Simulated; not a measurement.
**The honeycomb GaN bilayer (AB) under a gate**

How does the honeycomb GaN bilayer (AB) take up charge from its gate?

Calculated with an electronic-structure code; plane-wave DFT, PBE-D3(BJ), built-in PAW, in the first sound run; inputs show where later runs differ.

This is a report of a sequence of runs, with most program output left out.

## Step 1: The structure

The cell holds 4 atoms: 2 N and 2 Ga. Cell: a = 3.210 Å, b = 3.210 Å, c = 37.400 Å, α = 90.0°, β = 90.0°, γ = 120.0°. Regions: layer 1: honeycomb GaN, 2 atoms (1 N and 1 Ga); layer 2: honeycomb GaN, 2 atoms (1 N and 1 Ga). Vacuum lies along c.

## Step 2: Relaxation

The starting cell is a guess, so the in-plane lattice and the atoms are relaxed first, with the slab cut off from its images along the normal.

Input file input.yaml:

```yaml
crystal:
  lattice:
    - [3.21, 0.0, 0.0]
    - [-1.605, 2.7799415461, 0.0]
    - [0.0, 0.0, 37.3999999994]
  atoms:
    - { symbol: "N", position: [0.6666666667, 0.3333333333, 0.4572192513] }
    - { symbol: Ga, position: [0.3333333333, 0.6666666667, 0.4572192513] }
    - { symbol: "N", position: [0.0, 0.0, 0.5427807487] }
    - { symbol: Ga, position: [0.6666666667, 0.3333333333, 0.5427807487] }
  periodic: [true, true, false]
kpoints:
  mp_grid: { grid: [12, 12, 1] }
hamiltonian:
  xc: pbe
  dispersion: d3bj
scf:
  occupations: { method: fermi_dirac, width: 0.05 }
  convergence: { dr2_threshold: 1.0e-09 }
relax:
  f_tol: 0.004
  max_steps: 90
  cell: {}
output:
  write_potential: true
  write_density: true
  volumetric_format: npy
```

Started as:

```bash
dft run input.yaml --threads 4 --pin off --max-ram 16384MiB --backend cpu --events-out ev --progress --plain --runs-dir out
```

It took 30 s on 4 threads of Arm Neoverse V1, shared host; peak memory 0.62 GiB; 1.9 min of CPU time.

The steps of the relaxation:

```tsv
step	energy less that of the first step (eV)	largest force component (eV/Å)	volume (Å³)
1	0.0000	0.1400	333.74
2	0.0103	0.1366	333.70
3	-0.0061	0.0255	333.74
4	-0.0066	0.0065	333.80
5	-0.0066	0.0006	333.83
6	-0.0064	0.0010	334.42
7	-0.0066	0.0001	334.06
8*	-0.0067	0.0001	334.06
```

Relaxation steps marked * repeat the geometry before them on a plane-wave basis chosen anew for their cell, so energy and pressure can jump there. Relaxation steps 2, 6 were tried and not accepted.

Forces are held to the 6 operations that the run works with; a distortion that breaks them can't arise in this run.

```tsv
cell as run	before	after	change
a (Å)	3.210	3.212	+0.0 %
b (Å)	3.210	3.212	+0.0 %
```

The atoms that moved most (Å, along periodic axes as changes of fractional coordinates times the final cell, across vacuum about the mean position):

```tsv
atom	dx	dy	dz	length
Ga4	0.000	0.000	-0.090	0.090
Ga2	0.000	0.000	0.078	0.078
N1	0.000	0.000	0.065	0.065
N3	0.000	0.000	-0.053	0.053
```

The relaxed structure:

```xyz
4
Lattice="3.2115 0.0000 0.0000 -1.6058 2.7813 0.0000 0.0000 0.0000 37.4000" Properties=species:S:1:pos:R:3
N     1.6058    0.9271   17.1646
Ga    0.0000    1.8542   17.1778
N     0.0000    0.0000   20.2473
Ga    1.6058    0.9271   20.2103
```

The lattice constant a goes from 3.210 to 3.212 Å.

## Step 3: Gated layer, added electrons 0, start network

The slab is cut off from its images along the normal. A charged sheet stands for each gate, the layer takes the opposite charge, and a barrier ahead of the sheet keeps electrons from leaking to it. The uncharged case sets the zero; a dense mesh is needed because few carriers fill a small part of the zone.

The cell differs from the one that the last finished run ended in (c 37.400 → 36.283 Å).

Input file input.yaml:

```yaml
crystal:
  lattice:
    - [3.2115367714, 0.0, 0.0]
    - [-1.6057683857, 2.7812724292, 0.0]
    - [0.0, 0.0, 36.2826235024]
  atoms:
    - { symbol: "N", position: [0.6666666667, 0.3333333333, 0.457519286] }
    - { symbol: Ga, position: [0.3333333333, 0.6666666667, 0.4578820092] }
    - { symbol: "N", position: [0.0, 0.0, 0.542480714] }
    - { symbol: Ga, position: [0.6666666667, 0.3333333333, 0.5414619324] }
  periodic: [true, true, false]
  symmetry: { detect: true }
kpoints:
  mp_grid: { grid: [90, 90, 1] }
  band_path:
    path: [[0, 0, 0], [0.5, 0, 0], [0.33333333, 0.33333333, 0], [0, 0, 0]]
    npoints: 16
hamiltonian:
  xc: pbe
  dispersion: d3bj
scf:
  occupations: { method: fermi_dirac, width: 0.02585 }
  convergence: { dr2_threshold: 1.0e-10 }
output:
  forces: true
  eigenvalues: true
  dos: { projected: true, e_range: [-3, 3], de: 0.01 }
  write_potential: true
  write_density: true
  volumetric_format: npy
  elf: true
external_charges:
  - { charge: 0, barrier: 10, axis: 3, height: 23.183, sigma: 0.25 }
```

The job ended after 3.4 min (4 threads; peak memory 3.7 GiB).

This step gave:

| Property | Result |
| --- | --- |
| gap on the k-mesh | 1.691 eV |
| gap along the path | 1.691 eV |
| smallest direct gap along the path | 1.938 eV |
| gap, the smaller of path and mesh | 1.691 eV |
| potential beyond the upper barrier and gate, less the barrier, from the Fermi level | 4.571 eV |

Running mean over a fixed 2.5 Å (it still follows the layers) of the planar mean; beyond a gate it holds the 10 eV model barrier. Electron's electrostatic potential energy less the Fermi level against z:

```tsv
z (Å)	electron's electrostatic potential energy less the Fermi level (eV)
4	3.98
5	3.98
6	3.98
7	3.98
8	3.98
9	3.98
10	3.98
11	3.98
12	3.98
13	3.98
14	3.84
15	1.52
16	-4.41
17	-4.95
18	-1.84
19	-4.14
20	-4.41
21	0.342
22	4.87
23	8.84
24	12.8
25	14.6
26	14.6
27	14.6
28	14.6
29	14.6
30	14.6
31	14.6
32	14.6
```

The density of states has structure finer than the step of the table below, so its rows give means over 0.2 eV, whole bins alone (the curve runs from -3 to 2.8 eV). Peaks (eV: height): -2.91: 3.24, -2.67: 4.19, -2.23: 5.93, -1.96: 4.22, -1.15: 6.44.

Table of density of states by energy, zero at the Fermi level of the run, which the smearing sets inside the gap; means over each step:

```tsv
energy (eV)	density of states (states/eV a cell)
-2.8	2.46
-2.6	2.34
-2.4	2.03
-2.2	2.93
-2.0	3.22
-1.8	2.74
-1.6	2.08
-1.4	1.63
-1.2	3.02
-1.0	2.30
-0.8	0.122
-0.6	0
-0.4	0
-0.2	0
0.0	0
0.2	0
0.4	0
0.6	0
0.8	0.0357
1.0	0.0943
1.2	0.114
1.4	0.136
1.6	0.160
1.8	0.186
2.0	0.214
2.2	0.294
2.4	0.404
2.6	0.467
```

Projected DOS per atom over height of the atomic layer and energy from the Fermi level. Layers: GaN GaN from below.

Values in states/eV, 22 rows by 2 columns, each cell a mean:
```
0.13 0.09
0.11 0.08
0.08 0.04
0.06 0.03
0.05 0.02
0.04 0.02
0.03 0.02
0.01 0.01
0.00 0.00
0.00 0.00
0.00 0.00
0.00 0.00
0.00 0.00
0.00 0.05
0.21 1.10
0.23 0.80
0.37 0.57
0.80 0.61
0.85 0.68
0.59 0.51
0.55 0.62
0.56 0.72
```
Columns: height of the atomic layer (Å) from 16.6 to 19.7; rows upwards: energy from the Fermi level (eV) from -2.98 to 2.77.

The electronic bands at the labelled points (eV, zero at the Fermi level of the run, which the smearing sets inside the gap):

```tsv
point	band 15	band 16	band 17	band 18	band 19	band 20	band 21	band 22
Γ	-1.68	-1.68	-1.14	-1.14	0.80	2.21	3.66	4.32
halfway	-3.52	-2.65	-2.09	-1.86	2.89	3.73	4.60	5.29
M	-3.47	-2.91	-1.96	-1.15	2.90	3.74	4.59	5.00
halfway	-4.56	-4.00	-1.78	-1.02	3.25	4.34	5.37	5.75
K	-5.62	-5.11	-1.53	-0.89	3.45	4.47	5.87	6.70
halfway	-3.34	-3.22	-2.77	-1.66	3.46	4.06	4.71	5.65
Γ	-1.68	-1.68	-1.14	-1.14	0.80	2.21	3.66	4.32
```

Valence density in the ca plane at fractional y = 0.333, with atoms of N and Ga within 0.2 Å of it. It is the smooth field of the valence electrons, not physical close to the nuclei.

Ten steps, logarithmic in the rise over the least value, from '0' (0 e/Å³) to '9' (31 e/Å³), each cell a mean:
```
00000000000000000000123210001232100000000000
00000000000000000001245421001577310000000000
00000000000000000001355421002699410000000000
00000000000000000001244421001476310000000000
00000000000000000000122210001122100000000000
00000000000000000000111100000111100000000000
00000000000000000000011100000111100000000000
00000000000000000000111100000111100000000000
```
Columns run along c (16.0 Å, from fractional 0.24 to 0.68 of the cell), rows up along a (3.2 Å). Atoms in or near the plane, at fractional coordinates: N at (0.46, 0.67), Ga at (0.54, 0.67).

ELF in the ca plane at fractional y = 0.333, with atoms of N and Ga within 0.2 Å of it. It is the smooth field of the valence electrons, not physical close to the nuclei.

Values, 5 rows by 16 columns, each cell a mean:
```
0.00 0.00 0.00 0.00 0.00 0.03 0.26 0.68 0.71 0.24 0.20 0.20 0.17 0.03 0.00 0.00
0.00 0.00 0.00 0.00 0.00 0.05 0.38 0.71 0.56 0.34 0.13 0.10 0.17 0.03 0.00 0.00
0.00 0.00 0.00 0.00 0.00 0.03 0.27 0.68 0.71 0.24 0.19 0.19 0.17 0.03 0.00 0.00
0.00 0.00 0.00 0.00 0.00 0.01 0.09 0.26 0.28 0.10 0.36 0.49 0.25 0.03 0.00 0.00
0.00 0.00 0.00 0.00 0.00 0.01 0.09 0.25 0.26 0.10 0.38 0.51 0.25 0.03 0.00 0.00
```
Columns run along c (16.0 Å, from fractional 0.24 to 0.68 of the cell), rows up along a (3.2 Å). Atoms in or near the plane, at fractional coordinates: N at (0.46, 0.67), Ga at (0.54, 0.67).

Electrostatic potential energy in the ca plane at fractional y = 0.333, with atoms of N and Ga within 0.2 Å of it. With pseudopotentials it is smooth inside the atoms' cores, unlike the true potential.

Values in eV, 5 rows by 16 columns, each cell a mean:
```
  0   0   0   0   0   0   0  -7 -13  -2 -13 -20  -4   0   3  10
  0   0   0   0   0   0   0 -14 -23  -2 -20 -26  -7   0   3  10
  0   0   0   0   0   0   0  -8 -13  -2 -14 -21  -4   0   3  10
  0   0   0   0   0   0  -1  -6 -10  -2  -3  -5   0   0   3  10
  0   0   0   0   0   0  -1  -6 -10  -2  -3  -5   0   0   3  10
```
Columns run along c (16.0 Å, from fractional 0.24 to 0.68 of the cell; values clipped at the 3rd and 97th percentile), rows up along a (3.2 Å). Atoms in or near the plane, at fractional coordinates: N at (0.46, 0.67), Ga at (0.54, 0.67).

The gap, the smaller of path and mesh, is 1.691 eV.

## Step 4: Gated layer, added electrons 1×10¹³ per cm², start atoms

input.yaml, the sections that differ from step 3:

```yaml
total_charge: -0.008932
kpoints:
  mp_grid: { grid: [90, 90, 1] }
output:
  forces: true
  eigenvalues: true
  write_potential: true
  write_density: true
  volumetric_format: npy
external_charges:
  - { charge: 0, barrier: 10, axis: 3, height: 23.183, sigma: 0.25 }
  - { charge: 0.008932, axis: 3, height: 24.683, sigma: 0.5 }
# crystal, hamiltonian, scf: as in step 3
```

It took 4.7 min on 4 threads; peak memory 3.8 GiB.

This step gave:

| Property | Result |
| --- | --- |
| energy at zero smearing | -8335.0331 eV |
| potential beyond the upper barrier and gate, less the barrier, from the Fermi level | 2.949 eV |

Force by atom:

```tsv
atom	x (eV/Å)	y (eV/Å)	z (eV/Å)	size
N1	0.0000	0.0000	0.0229	0.0229
Ga2	0.0000	0.0000	-0.0210	0.0210
N3	0.0000	0.0000	0.0482	0.0482
Ga4	0.0000	0.0000	-0.0573	0.0573
```

Against the uncharged case this takes +1.62 V.

## Step 5: Gated layer, added electrons 3×10¹³ per cm², start atoms

Edit input.yaml of step 4 so:

```diff
@@ -12,3 +12,3 @@
   symmetry: { detect: true }
-total_charge: -0.008932
+total_charge: -0.026796
 kpoints:
@@ -29,2 +29,2 @@
   - { charge: 0, barrier: 10, axis: 3, height: 23.183, sigma: 0.25 }
-  - { charge: 0.008932, axis: 3, height: 24.683, sigma: 0.5 }
+  - { charge: 0.026796, axis: 3, height: 24.683, sigma: 0.5 }
```

The job ended after 4.2 min (4 threads; peak memory 3.8 GiB; 17 min of CPU time).

Against the uncharged case this takes +3.20 V.

## Step 6: Gated layer, added electrons 6×10¹³ per cm², start atoms

Edit input.yaml of step 5 so:

```diff
@@ -12,3 +12,3 @@
   symmetry: { detect: true }
-total_charge: -0.026796
+total_charge: -0.053593
 kpoints:
@@ -29,2 +29,2 @@
   - { charge: 0, barrier: 10, axis: 3, height: 23.183, sigma: 0.25 }
-  - { charge: 0.026796, axis: 3, height: 24.683, sigma: 0.5 }
+  - { charge: 0.053593, axis: 3, height: 24.683, sigma: 0.5 }
```

Wall time 4 min (4 threads); peak memory 3.8 GiB; 16 min of CPU time.

Against the uncharged case this takes +5.40 V.

## Step 7: Gated layer, added electrons 10×10¹³ per cm², start atoms

Edit input.yaml of step 6 so:

```diff
@@ -12,3 +12,3 @@
   symmetry: { detect: true }
-total_charge: -0.053593
+total_charge: -0.089322
 kpoints:
@@ -29,2 +29,2 @@
   - { charge: 0, barrier: 10, axis: 3, height: 23.183, sigma: 0.25 }
-  - { charge: 0.053593, axis: 3, height: 24.683, sigma: 0.5 }
+  - { charge: 0.089322, axis: 3, height: 24.683, sigma: 0.5 }
```

The job ended after 3.5 min (4 threads; peak memory 3.8 GiB; 14 min of CPU time).

Against the uncharged case this takes +8.01 V.

## Step 8: Gated layer, added electrons -1×10¹³ per cm², start atoms

Edit input.yaml of step 7 so:

```diff
@@ -12,3 +12,3 @@
   symmetry: { detect: true }
-total_charge: -0.089322
+total_charge: 0.008932
 kpoints:
@@ -29,2 +29,2 @@
   - { charge: 0, barrier: 10, axis: 3, height: 23.183, sigma: 0.25 }
-  - { charge: 0.089322, axis: 3, height: 24.683, sigma: 0.5 }
+  - { charge: -0.008932, axis: 3, height: 24.683, sigma: 0.5 }
```

The job ended after 3.8 min (4 threads; peak memory 3.7 GiB).

Against the uncharged case this takes -1.52 V.

## Step 9: Gated layer, added electrons -3×10¹³ per cm², start atoms

Edit input.yaml of step 8 so:

```diff
@@ -12,3 +12,3 @@
   symmetry: { detect: true }
-total_charge: 0.008932
+total_charge: 0.026796
 kpoints:
@@ -29,2 +29,2 @@
   - { charge: 0, barrier: 10, axis: 3, height: 23.183, sigma: 0.25 }
-  - { charge: -0.008932, axis: 3, height: 24.683, sigma: 0.5 }
+  - { charge: -0.026796, axis: 3, height: 24.683, sigma: 0.5 }
```

The job ended after 4.1 min (4 threads; peak memory 3.7 GiB; 17 min of CPU time).

Against the uncharged case this takes -2.93 V.

## Step 10: Gated layer, added electrons -6×10¹³ per cm²

input.yaml, the sections that differ from step 9:

```yaml
total_charge: 0.053593
kpoints:
  mp_grid: { grid: [90, 90, 1] }
  band_path:
    path: [[0, 0, 0], [0.5, 0, 0], [0.33333333, 0.33333333, 0], [0, 0, 0]]
    npoints: 16
output:
  forces: true
  eigenvalues: true
  dos: { projected: true, e_range: [-3, 3], de: 0.01 }
  write_potential: true
  write_density: true
  volumetric_format: npy
  elf: true
external_charges:
  - { charge: 0, barrier: 10, axis: 3, height: 23.183, sigma: 0.25 }
  - { charge: -0.053593, axis: 3, height: 24.683, sigma: 0.5 }
# crystal, hamiltonian, scf: as in step 9
```

Elapsed: 4.3 min, on 4 threads; peak memory 3.7 GiB; 17 min of CPU time.

Against the uncharged case this takes -5.03 V.

## Step 11: Gated layer, added electrons -10×10¹³ per cm²

Edit input.yaml of step 10 so:

```diff
@@ -12,3 +12,3 @@
   symmetry: { detect: true }
-total_charge: 0.053593
+total_charge: 0.089322
 kpoints:
@@ -34,2 +34,2 @@
   - { charge: 0, barrier: 10, axis: 3, height: 23.183, sigma: 0.25 }
-  - { charge: -0.053593, axis: 3, height: 24.683, sigma: 0.5 }
+  - { charge: -0.089322, axis: 3, height: 24.683, sigma: 0.5 }
```

Wall time 4.7 min (4 threads); peak memory 3.7 GiB.

The density of states has structure finer than the step of the table below, so its rows give means over 0.1 eV, whole bins alone (the curve runs from -3 to 1.99 eV). Peaks (eV: height): -2.61: 4.52, -2.01: 3.26, -1.71: 2.95, -1.30: 3.69, -1.27: 3.55, -0.22: 6.20.

The density of states by energy, zero at the Fermi level; means over each step:

```tsv
energy (eV)	density of states (states/eV a cell)
-2.9	1.38
-2.8	1.50
-2.7	1.75
-2.6	3.57
-2.5	2.77
-2.4	2.18
-2.3	2.37
-2.2	2.44
-2.1	2.43
-2.0	2.75
-1.9	2.37
-1.8	2.25
-1.7	2.34
-1.6	2.00
-1.5	2.13
-1.4	2.15
-1.3	2.75
-1.2	3.09
-1.1	3.33
-1.0	2.96
-0.9	2.66
-0.8	2.17
-0.7	1.84
-0.6	1.47
-0.5	1.59
-0.4	1.82
-0.3	2.40
-0.2	3.76
-0.1	2.37
0.0	1.74
0.1	0
0.2	0
0.3	0
0.4	0
0.5	0
0.6	0
0.7	0
0.8	0
0.9	0
1.0	0
1.1	0
1.2	0
1.3	0
1.4	0
1.5	0
1.6	0
1.7	0.00859
1.8	0.0865
1.9	0.0947
```

Against the uncharged case this takes -7.87 V.

## Step 12: The series together

This step: plane-wave DFT, PBE-D3(BJ), built-in PAW; charging by gates.

The potential behind each gate is read from every run and counted from the uncharged case.

Voltage on the gate against the layer's Fermi level, from the uncharged case. Gate voltage against added electrons:

```tsv
added electrons (10¹³ per cm²)	gate voltage (V)
-10.00	-7.87
-6.00	-5.03
-3.00	-2.93
-1.00	-1.52
0.00	0
1.00	1.62
3.00	3.20
6.00	5.40
10.00	8.01
```

Charge step over voltage step between neighbouring densities. Total capacitance against added electrons:

```tsv
added electrons (10¹³ per cm²)	total capacitance (µF/cm²)
-8.00	2.26
-4.50	2.28
-2.00	2.28
-0.50	1.05
0.50	0.988
2.00	2.04
4.50	2.18
8.00	2.46
```

Work function of the face away from the gate. Table of work function of the far face by added electrons:

```tsv
added electrons (1e13 /cm²)	work function of the far face (eV)
-10.00	4.83
-6.00	4.84
-3.00	4.84
-1.00	4.82
0.00	3.98
1.00	3.13
3.00	3.04
6.00	2.95
10.00	2.89
```

By hand: 10¹³ electrons per cm² are 0.001 e/Å², which by Gauss's law end a field of 0.181 V/Å. At 10×10¹³ holes per cm² the field towards a gate is 1.810 V/Å, which over the 5 Å from the outer atoms would drop 9.05 V; the run needs 7.87 V.

(Part 1 of 2 ends here.)

[Logs are printed without paths, hosts, clocks, repeated set-up lines and the standing remarks that a program may print on its own settings, such as how far it seeks lower states.]

[Hosts, paths, dates, database ids (printed as entryN), source tags and the programs' standing remarks are cut or masked in the printed files.]

[Maps of the electrostatic potential energy from the program leave out the sawtooth potential of an applied field or a dipole correction, so their vacuum need not be flat; planar profiles and work functions include it.]

[The density of states shown here was stored with 400 of the rows of the run's finer table, so its peaks can read low, often by over a quarter, or be missed, and its means over a window can be off by a tenth or more.]
